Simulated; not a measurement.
# 1T-CaCl2 monolayer in a perpendicular field

Aim: how the 1T-CaCl2 monolayer screens a field along its normal, and what the field does to its bands. A positive field points along +c.

Main program and level: unnamed code; plane-wave DFT, PBE-D3(BJ), built-in PAW, in the first sound run; inputs show where later runs differ.

### 1. Set-up

The cell holds 3 atoms: 2 Cl and 1 Ca. Cell: a = 3.762 Å, b = 3.762 Å, c = 21.247 Å, α = 90.0°, β = 90.0°, γ = 120.0°. Vacuum lies along c.

### 2. Relaxation

The starting cell is a guess, so the in-plane lattice and the atoms are relaxed first, with the slab cut off from its images along the normal. The program lengthens the vector along the normal by itself, so c and the volume that it reports differ from the typed ones.

Input file input.yaml:

```yaml
crystal:
  lattice:
    - [3.762452, 0.0, 0.0]
    - [-1.881226, 3.2583790125, 0.0]
    - [0.0, 0.0, 21.2473141615]
  atoms:
    - { symbol: Cl, position: [0.6666666667, 0.3333333333, 0.4235829494] }
    - { symbol: Ca, position: [0.0, 0.0, 0.5] }
    - { symbol: Cl, position: [0.3333333333, 0.6666666667, 0.5764170506] }
  periodic: [true, true, false]
kpoints:
  mp_grid: { grid: [12, 12, 1] }
hamiltonian:
  xc: pbe
  dispersion: d3bj
scf:
  occupations: { method: fermi_dirac, width: 0.05 }
  convergence: { dr2_threshold: 1.0e-09 }
relax:
  f_tol: 0.004
  max_steps: 90
  cell: {}
output:
  write_potential: true
  write_density: true
  volumetric_format: npy
```

On the command line:

```console
> dft run input.yaml --threads 2 --pin off --max-ram 3072MiB --backend cpu --events-out ev --progress --plain --runs-dir out
```

Numbers of over 12 decimals in the logs are rounded to 6 here.

Log:

```text
Warning: crystal.periodic: the lattice vector that does not repeat stood 0.000° off the slab's normal, 21.247 Å along it as the deck builds it. The run solves the slab on a vector along the normal, 30.295 Å long, with every atom where it was (on the deck's vector they left 18.00 Å outside them, and the widest stretch free of ions among them is 1.62 Å). A fractional position that the run reports is one of the run's ce [...]
Warning: relax.cell: scf.convergence.dr2_threshold = 1e-9 eV is looser than the 1.70948613632e-10 eV advised for a relaxation that steers and ends on the stress (1e-10 eV for each atom of the cell: 3, times the square of relax.cell.stress_2d_tol = 0.05 N/m over 13.2 Å (the atoms' height at the walk's start and 5 Å past either face), 3.774e-2 GPa, over a crystal's default 0.05). What an SCF threshold leaves in a stress goes as its square root, and in the free energy as the threshold itself, and one threshold admits the most on a small cell: [figures from the program's tests cut] Set scf.convergence.dr2_threshold to 1.70948613632e-10 eV or tighter. [rest of the remark cut]
crystal.periodic: the lattice vector that does not repeat stood 0.000° off the slab's normal, 21.247 Å along it as the deck builds it. The run solves the slab on a vector along the normal, 30.295 Å long, with every atom where it was (on the deck's vector they left 18.00 Å outside them, and the widest stretch free of ions among them is 1.62 Å). A fractional position that the run reports is one of the run's cell, which [...]
Engine: dft, aarch64-unknown-linux-gnu
Pseudopotentials: kind: paw
Pseudopotential: Cl, paw, valence charge 7, recommended cutoff 420 eV (normal), Cl.paw
Pseudopotential: Ca, paw, valence charge 10, recommended cutoff 420 eV (normal), Ca.paw
Functional definition: PBE
  parameter kappa = 0.804
  parameter beta = 0.066725
  exchange = pbe_x(kappa = kappa, mu = beta*pi^2/3)
  correlation = pbe_c(beta = beta)
Crystal: 3 atoms, lattice volume = 371.397 Å³
Basis set: ecut = 420 eV, 7301 PW (Γ), exchange–correlation on 54×54×432 points (8 copies of the dense FFT grid, shifted against one another)
Bands: 16, of which v1, the nominal top of the filled ones, is band 12 counted from 1 (11 counted from 0)
Symmetry: 12 space group operations
Space group: P-3m1 (ITA 164), of the structure as read, at distance tolerance 7.2e-5 Å
k-points: 19 of 144
Non-local potential: Cl, projectors of the file, l = 0: 2, l = 1: 2, l = 2: 2
Non-local potential: Ca, projectors of the file, l = 0: 3, l = 1: 2, l = 2: 2
PAW form: soft (Blöchl's): semilocal exchange-correlation on the pseudo side does not see the compensation charge
PAW one-centre angular grid: Cl, 110 points (default); XC on 64 Gauss nodes
PAW one-centre angular grid: Ca, 110 points (default); XC on 64 Gauss nodes
Initial density: superposition of atomic densities (neutral atoms: chi_scale 0, normalization atom), corrected by the library's trained network
Initial wavefunctions: pseudopotential atomic-orbital guess
Functional: x = pbe(κ = 0.804, μ = 0.219515), c = pbe(β = 0.066725)
SCF iter   1: F=—  HF=-3983.300106 eV  |F-HF|=—  |Δ(HF+E_count)|=         —  Δρ=3.59e-4  dr2=1.42e-3  ethr=1.77e-3  ⟨swp⟩=20.7  Hψ=3821  notcnv=0
preconditioner: auto → none  [insulator: Δε(μ)=5.040 eV  Ē_g=10.831 eV  σ=0.050 eV  W_gap=1.00  n_scr=16 (ndim 8)  ℏωp=7.7 eV  f_vac=0.774  D(μ)=0.00/eV (n_scr^D=0)  ε∞_Penn≈1.5]
SCF iter   2: F=—  HF=-3983.301305 eV  |F-HF|=—  |Δ(HF+E_count)|=   1.20e-3  Δρ=2.21e-4  dr2=4.20e-4  ethr=5.93e-6  ⟨swp⟩=3.7  Hψ=969  notcnv=0
SCF iter   3: F=—  HF=-3983.301468 eV  |F-HF|=—  |Δ(HF+E_count)|=   1.62e-4  Δρ=1.33e-4  dr2=1.55e-4  ethr=1.75e-6  ⟨swp⟩=3.0  Hψ=503  notcnv=0
SCF iter   4: F=—  HF=-3983.301536 eV  |F-HF|=—  |Δ(HF+E_count)|=   6.79e-5  Δρ=3.77e-5  dr2=6.88e-6  ethr=6.46e-7  ⟨swp⟩=2.7  Hψ=488  notcnv=0
SCF iter   5: F=—  HF=-3983.301602 eV  |F-HF|=—  |Δ(HF+E_count)|=   6.60e-5  Δρ=8.42e-6  dr2=1.57e-7  ethr=2.87e-8  ⟨swp⟩=3.0  Hψ=574  notcnv=0
SCF iter   6: F=—  HF=-3983.301697 eV  |F-HF|=—  |Δ(HF+E_count)|=   9.53e-5  Δρ=1.86e-6  dr2=1.36e-8  ethr=6.53e-10  ⟨swp⟩=2.7  Hψ=601  notcnv=0
SCF iter   7: F=-3983.301697 eV  HF=-3983.301697 eV  |F-HF|=2.54e-10  |Δ(HF+E_count)|=   2.47e-9  Δρ=4.77e-7  dr2=9.56e-10  ethr=4.17e-12  ⟨swp⟩=8.8  Hψ=2518  notcnv=0
SCF 1 converged in 7 iterations: F = -3983.301697 eV  dr2 = 9.56e-10
  greatest PAW one-centre occupation: 0.995 electrons in one spin orbital (limit 2), on the Ca atom at site 1 (counted from 0), in its partial waves of l = 0
relax step   1: F+E_penalty+E_count = -3983.30169689 eV  Δ(F+E_penalty+E_count) = +0.000e0 eV  max|allowed force component| = 3.158e-1 eV/Å  Δτ_max = 0.0000 Å  P = +2.470 N/m  Ω = 371.397 Å³  fix = [c, alpha, beta]  reactions: c +0.000 N/m  (7 SCF iters, accepted)
Crystal: 3 atoms, lattice volume = 403.849 Å³
Basis set: ecut = 420 eV, 7973 PW (Γ), exchange–correlation on 54×54×432 points (8 copies of the dense FFT grid, shifted against one another)
Initial density: handed on by an earlier stage of this run
Initial wavefunctions: those handed on with the density
iter 1 solved again at ethr=3.81e-4 eV; its pass at ethr=3.10e-3 eV (dr2=9.14e-2 eV) is discarded
SCF iter   1: F=—  HF=-3983.469136 eV  |F-HF|=—  |Δ(HF+E_count)|=         —  Δρ=3.14e-3  dr2=9.05e-2  ethr=3.81e-4  ⟨swp⟩=2.1  Hψ=3054  notcnv=0
preconditioner: auto → none  [insulator: Δε(μ)=5.616 eV  Ē_g=10.897 eV  σ=0.050 eV  W_gap=1.00  n_scr=16 (ndim 8)  ℏωp=7.4 eV  f_vac=0.789  D(μ)=0.00/eV (n_scr^D=0)  ε∞_Penn≈1.5]
SCF iter   2: F=—  HF=-3983.449555 eV  |F-HF|=—  |Δ(HF+E_count)|=   1.96e-2  Δρ=1.67e-3  dr2=1.60e-2  ethr=3.77e-4  ⟨swp⟩=3.1  Hψ=569  notcnv=0
SCF iter   3: F=—  HF=-3983.445282 eV  |F-HF|=—  |Δ(HF+E_count)|=   4.27e-3  Δρ=6.85e-4  dr2=1.91e-3  ethr=6.68e-5  ⟨swp⟩=3.2  Hψ=645  notcnv=0
SCF iter   4: F=—  HF=-3983.445224 eV  |F-HF|=—  |Δ(HF+E_count)|=   5.75e-5  Δρ=2.09e-4  dr2=1.43e-4  ethr=7.98e-6  ⟨swp⟩=2.8  Hψ=588  notcnv=0
SCF iter   5: F=—  HF=-3983.445228 eV  |F-HF|=—  |Δ(HF+E_count)|=   3.53e-6  Δρ=5.27e-5  dr2=7.93e-6  ethr=5.94e-7  ⟨swp⟩=3.0  Hψ=646  notcnv=0
SCF iter   6: F=—  HF=-3983.445231 eV  |F-HF|=—  |Δ(HF+E_count)|=   3.63e-6  Δρ=1.22e-5  dr2=5.33e-7  ethr=3.31e-8  ⟨swp⟩=2.7  Hψ=537  notcnv=0
SCF iter   7: F=—  HF=-3983.445328 eV  |F-HF|=—  |Δ(HF+E_count)|=   9.66e-5  Δρ=4.23e-6  dr2=5.67e-8  ethr=2.22e-9  ⟨swp⟩=2.2  Hψ=532  notcnv=0
SCF iter   8: F=—  HF=-3983.445328 eV  |F-HF|=—  |Δ(HF+E_count)|=   8.51e-9  Δρ=9.13e-7  dr2=3.92e-9  ethr=2.36e-10  ⟨swp⟩=2.8  Hψ=585  notcnv=0
[...]
SCF iter   1: F=—  HF=-3983.491302 eV  |F-HF|=—  |Δ(HF+E_count)|=         —  Δρ=6.79e-4  dr2=6.29e-3  ethr=2.56e-5  ⟨swp⟩=2.2  Hψ=2787  notcnv=0
preconditioner: auto → none  [insulator: Δε(μ)=5.857 eV  Ē_g=10.948 eV  σ=0.050 eV  W_gap=1.00  n_scr=16 (ndim 8)  ℏωp=7.3 eV  f_vac=0.787  D(μ)=0.00/eV (n_scr^D=0)  ε∞_Penn≈1.4]
SCF iter   2: F=—  HF=-3983.489919 eV  |F-HF|=—  |Δ(HF+E_count)|=   1.38e-3  Δρ=3.64e-4  dr2=1.35e-3  ethr=2.56e-5  ⟨swp⟩=2.1  Hψ=502  notcnv=0
SCF iter   3: F=—  HF=-3983.489619 eV  |F-HF|=—  |Δ(HF+E_count)|=   3.00e-4  Δρ=1.33e-4  dr2=9.86e-5  ethr=5.62e-6  ⟨swp⟩=3.4  Hψ=563  notcnv=0
SCF iter   4: F=—  HF=-3983.489660 eV  |F-HF|=—  |Δ(HF+E_count)|=   4.09e-5  Δρ=3.09e-5  dr2=3.60e-6  ethr=4.11e-7  ⟨swp⟩=3.1  Hψ=640  notcnv=0
SCF iter   5: F=—  HF=-3983.489661 eV  |F-HF|=—  |Δ(HF+E_count)|=   1.32e-6  Δρ=9.32e-6  dr2=2.23e-7  ethr=1.50e-8  ⟨swp⟩=2.0  Hψ=508  notcnv=0
SCF iter   6: F=—  HF=-3983.489764 eV  |F-HF|=—  |Δ(HF+E_count)|=   1.03e-4  Δρ=1.37e-6  dr2=7.51e-9  ethr=9.29e-10  ⟨swp⟩=3.4  Hψ=624  notcnv=0
SCF iter   7: F=-3983.489764 eV  HF=-3983.489764 eV  |F-HF|=2.55e-11  |Δ(HF+E_count)|=  1.05e-10  Δρ=4.03e-7  dr2=5.03e-10  ethr=4.17e-12  ⟨swp⟩=11.1  Hψ=2294  notcnv=0
SCF 3 converged in 7 iterations: F = -3983.489764 eV  dr2 = 5.03e-10
relax step   3: F+E_penalty+E_count = -3983.48976421 eV  Δ(F+E_penalty+E_count) = -4.444e-2 eV  max|allowed force component| = 1.577e-1 eV/Å  Δτ_max = 0.0073 Å  P = +0.986 N/m  Ω = 419.139 Å³  energy of the carried Pulay correction = -2.274e-4 eV  fix = [c, alpha, beta]  reactions: c +0.000 N/m  (7 SCF iters, accepted)
[...]
relax step   4: F+E_penalty+E_count = -3983.50424988 eV  Δ(F+E_penalty+E_count) = -1.449e-2 eV  max|allowed force component| = 1.971e-2 eV/Å  Δτ_max = 0.0058 Å  P = +0.101 N/m  Ω = 433.324 Å³  energy of the carried Pulay correction = -2.898e-4 eV  fix = [c, alpha, beta]  reactions: c +0.000 N/m  (7 SCF iters, accepted)
[...]
relax step   5: F+E_penalty+E_count = -3983.50441382 eV  Δ(F+E_penalty+E_count) = -1.639e-4 eV  max|allowed force component| = 1.244e-3 eV/Å  Δτ_max = 0.0015 Å  P = +0.006 N/m  Ω = 434.616 Å³  energy of the carried Pulay correction = -2.953e-4 eV  fix = [c, alpha, beta]  reactions: c +0.000 N/m  (6 SCF iters, accepted)
Basis set: ecut = 420 eV, 8489 PW (Γ), exchange–correlation on 60×60×432 points (8 copies of the dense FFT grid, shifted against one another)
Initial wavefunctions: pseudopotential atomic-orbital guess (no wavefunctions were taken with the density)
iter 1 solved again at ethr=1.31e-5 eV; its pass at ethr=3.10e-3 eV (dr2=3.15e-3 eV) is discarded
SCF iter   1: F=—  HF=-3983.504981 eV  |F-HF|=—  |Δ(HF+E_count)|=         —  Δρ=6.64e-5  dr2=2.17e-6  ethr=1.31e-5  ⟨swp⟩=4.1  Hψ=4550  notcnv=0
eigensolver tolerance schedule: the retry pair's looser diagonalisation over-reported the residual by 1451.18 of it (diagonalisation noise at an unbounded share of the residual, at the tolerance the schedule requests for it); recorded, not acted on — ethr = c·dr2/N_el stays at c = 1.0e-1
preconditioner: auto → none  [insulator: Δε(μ)=5.795 eV  Ē_g=10.749 eV  σ=0.050 eV  W_gap=1.00  n_scr=16 (ndim 8)  ℏωp=7.1 eV  f_vac=0.787  D(μ)=0.00/eV (n_scr^D=0)  ε∞_Penn≈1.4]
SCF iter   2: F=—  HF=-3983.505243 eV  |F-HF|=—  |Δ(HF+E_count)|=   2.62e-4  Δρ=3.25e-5  dr2=5.34e-7  ethr=9.03e-9  ⟨swp⟩=4.2  Hψ=845  notcnv=0
SCF iter   3: F=—  HF=-3983.505322 eV  |F-HF|=—  |Δ(HF+E_count)|=   7.93e-5  Δρ=6.54e-6  dr2=3.10e-7  ethr=2.23e-9  ⟨swp⟩=2.6  Hψ=566  notcnv=0
SCF iter   4: F=—  HF=-3983.505324 eV  |F-HF|=—  |Δ(HF+E_count)|=   1.50e-6  Δρ=1.52e-6  dr2=4.41e-9  ethr=1.29e-9  ⟨swp⟩=2.2  Hψ=437  notcnv=0
SCF iter   5: F=-3983.505324 eV  HF=-3983.505324 eV  |F-HF|=1.25e-8  |Δ(HF+E_count)|=   3.02e-7  Δρ=4.22e-7  dr2=5.32e-10  ethr=4.17e-12  ⟨swp⟩=17.8  Hψ=2931  notcnv=0
SCF 6 converged in 5 iterations: F = -3983.505324 eV  dr2 = 5.32e-10
relax step   6: F+E_penalty+E_count = -3983.50532416 eV  Δ(F+E_penalty+E_count) = -9.103e-4 eV  max|allowed force component| = 1.320e-3 eV/Å  Δτ_max = 0.0000 Å  P = +0.020 N/m  Ω = 434.616 Å³  fix = [c, alpha, beta]  reactions: c +0.000 N/m  stress off target by 2.04e-2 N/m on what of the cell is left free  SCF on the basis re-selected at this cell (its energy is not comparable with the rows above)  (5 SCF iters)
basis re-selected at this cell: Δ(F+E_penalty+E_count) = -9.103e-4 eV, ΔP = +0.015 N/m vs the last step (what re-selecting the basis moved, of the pressure what is left beyond the Pulay correction that the steps carried, after the strain that the cell walked since its last selection, with what the two solves' SCF thresholds leave and, on support functions, any second-order correction that the steps lacked; it is no measure of the basis error at this ecutwfc). The dense FFT grid was sized anew with the basis: this SCF ran on 30×30×216 points, the steps before it on 27×27×216, so part of this shift can come from that change (see relax.cell in the input reference). [rest of the remark cut]
WARN: The output density's exchange-correlation potential varies sharply where the density is thin. Do not read a vacuum level from v_tot or v_xc, or from such a field of the output density. On a cell that repeats whose density bears no net charge and no dipole along the vacuum's axis use v_es (v_loc + v_h of the components); under efield.dipole_correction with no amplitude use v_es + v_field, which holds any externa [...]
SCF converged after 5 iterations
Free energy (F): -3983.505324 eV
Harris-Foulkes:  -3983.505324 eV  (|F-HF|=1.25e-8)
Internal energy: -3983.505324 eV  (E = F + TS)
E sigma→0 (E₀):  -3983.505324 eV
Fermi energy:    -5.283233 eV
--- Per-component energies (eV) ---
  E_band       = -446.501698
  E_kinetic    = 601.184354
  E_local      = -23743.789561  (includes V_loc(G=0)·N_el)
  E_nonlocal   = 120.311300
  E_hartree    = 11525.423768
  E_xc         = -352.706448
  E_vxc        = -416.759726  (∫ρ·V_xc dr)
  E_paw        = -2176.987429  (= ΣΔE_a)
  E_vpaw       = -58.294777  (= ΣTr[D̂ρ^β])
  E_aug_tail   = 0.000174  (compensation charges beyond the density's cutoff)
  E_ewald      = 10043.504907
  E_disp       = -0.446389  (pairwise vdW)
  E_smearing   = -0.000000  (= −TS)
  E_closure    = -0.000000  (closes the sum)
  Σ components = -3983.505324   (vs F -3983.505324, Δ=0.00e0)
--- Forces (eV/Å), atoms counted from 1 ---
  atom   1  Cl    -0.00000000     0.00000000     0.00131996
  atom   2  Ca     0.00000000     0.00000000     0.00000000
  atom   3  Cl     0.00000000    -0.00000000    -0.00131996
  max |Σ_I F_I| component: 2.31e-18 eV/Å
--- 2D stress c σ (N/m, compression-positive) ---
        0.020368       0.000000       0.000000
        0.000000       0.020368      -0.000000
        0.000000      -0.000000       0.000000
  P = ½ c Tr σ = 0.0204 N/m
--- Band table (eV; the first three rows and the last of 19) ---
  k-point 0: bands = [... 8 lower, -9.0842, -8.3418, -8.3051, -8.3051, -2.0118, -1.7052, -1.7052, -1.1108]
  k-point 1: bands = [... 8 lower, -9.0769, -8.4176, -8.3371, -8.2933, -1.8741 (-1.8741°), -1.7413 (-1.7413°), -1.6293, -1.1015]
  k-point 2: bands = [... 8 lower, -9.0560, -8.6803, -8.4232, -8.2285, -1.9629, -1.4216 (-1.4216°), -1.3845, -1.0756]
  k-point 18: bands = [... 8 lower, -9.5391, -8.8553, -8.6719, -8.6719, -1.4461, -1.2506, -1.2506, -0.0280]
  ° read free of the cell's end (the report's vacuum.weakly_bound_levels)
--- Relaxed structure (5 steps of the walk, 5 accepted, 1 SCFs on fresh bases) ---
  F+E_penalty+E_count = -3983.50532416 eV   max|allowed force component| = 1.320e-3 eV/Å   (the final SCF, on the basis selected at the relaxed cell)
  cell:  # Å, volume = 434.6163 Å³
    - [4.070098, 0, 0]
    - [-2.035049, 3.524808, 0]
    - [0, 0, 30.294628]
  atoms:
    - { symbol: Cl, position: [0.666667, 0.333333, 0.303813] }
    - { symbol: Ca, position: [0, 0, 0.350678] }
    - { symbol: Cl, position: [0.333333, 0.666667, 0.397543] }
```

It took 26 s on 2 threads of Arm Neoverse V1, shared host; peak memory 0.61 GiB.

Step by step:

```
step  energy less that of the first step (eV)  largest force component (eV/Å)  volume (Å³)
   1                                   0.0000                          0.3158       371.40
   2                                  -0.1436                          0.3247       403.85
   3                                  -0.1881                          0.1577       419.14
   4                                  -0.2026                          0.0197       433.32
   5                                  -0.2027                          0.0012       434.62
  6*                                  -0.2036                          0.0013       434.62
```

Relaxation steps marked * repeat the geometry before them on a plane-wave basis chosen anew for their cell, so energy and pressure can jump there.

Forces are held to the 12 operations that the run works with; a distortion that breaks them can't arise in this run.

```
cell as run  before  after  change
      a (Å)   3.762  4.070  +8.2 %
      b (Å)   3.762  4.070  +8.2 %
```

The atoms that moved most (Å, along periodic axes as changes of fractional coordinates times the final cell, across vacuum about the mean position):

```
atom     dx     dy      dz  length
 Cl3  0.000  0.000  -0.204   0.204
 Cl1  0.000  0.000   0.204   0.204
```

Final coordinates:

```xyz
3
Lattice="4.0701 0.0000 0.0000 -2.0350 3.5248 0.0000 0.0000 0.0000 30.2946" Properties=species:S:1:pos:R:3
Cl    2.0350    1.1749    9.2039
Ca    0.0000    0.0000   10.6237
Cl    0.0000    2.3499   12.0434
```

Numbers from this step:

* gap on the k-mesh: 5.795 eV

The lattice constant a goes from 3.762 to 4.070 Å.

(Part 1 of 3 ends here.)

[Logs are printed without paths, hosts, clocks, repeated set-up lines and the standing remarks that a program may print on its own settings, such as how far it seeks lower states.]

[Hosts, paths, dates, database ids (printed as entryN), source tags and the programs' standing remarks are cut or masked in the printed files.]

[Maps of the electrostatic potential energy from the program leave out the sawtooth potential of an applied field or a dipole correction, so their vacuum need not be flat; planar profiles and work functions include it.]
